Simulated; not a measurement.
BAs (honeycomb monolayer), computed twice by G0W0.

The cell holds 2 atoms: 1 B and 1 As. Its edges and angles: a = 3.384 Å, b = 3.384 Å, c = 23.200 Å, α = 90.0°, β = 90.0°, γ = 120.0°. Vacuum lies along c.

```xyz
2
Lattice="3.3845 0.0000 0.0000 -1.6922 2.9311 0.0000 0.0000 0.0000 23.2000" Properties=species:S:1:pos:R:3
B     0.0000    1.9540   11.5974
As    1.6922    0.9770   11.6026
```

The structure was relaxed with PBE. The runs that relaxed it are not among those shown. PAW set soft_2, made with PBE.

The first (start PBE, 9×9×1 mesh, 280 empty bands, screening to 66 eV; 1 × NVIDIA H100 80GB HBM3 (shared by 6 runs) with 3 threads of AMD EPYC 7R13 (Zen 3), shared host) gave, on its mesh: starting gap 0.76 eV, G0W0 gap 1.31 eV, mean of 1 + 4πα/V (set by the cell height) 4.31, 49 s.

Question: The second changes mesh from 9×9×1 to 12×12×1. What does it give?

It gave: starting gap 0.76 eV, G0W0 gap 1.38 eV, mean of 1 + 4πα/V (set by the cell height) 3.54, 62 s. The G0W0 gap moves by +0.07 eV, +0.003 eV from the start and +0.07 eV from the correction. Σc changes by −0.12 eV at the valence top and +0.12 eV at the conduction bottom, and Σx − Vxc between them by −0.17 eV.

Limits: not at the basis limit; coarse mesh for a sheet; no spin-orbit coupling.

[Paths, hosts, dates, memory and timing lines, banners, echoed tables and standing remarks are left out of the program output.]

[Logs are printed without paths, hosts, clocks, repeated set-up lines and the standing remarks that a program may print on its own settings, such as how far it seeks lower states.]

[Runs of the session that timed out or met a known fault of the program may be left out.]

[Cells called generated may have been cut or substituted from an entry of the Crystallography Open Database or the Materials Project.]

[Hosts, paths, dates, database ids (printed as entryN), source tags and the programs' standing remarks are cut or masked in the printed files.]
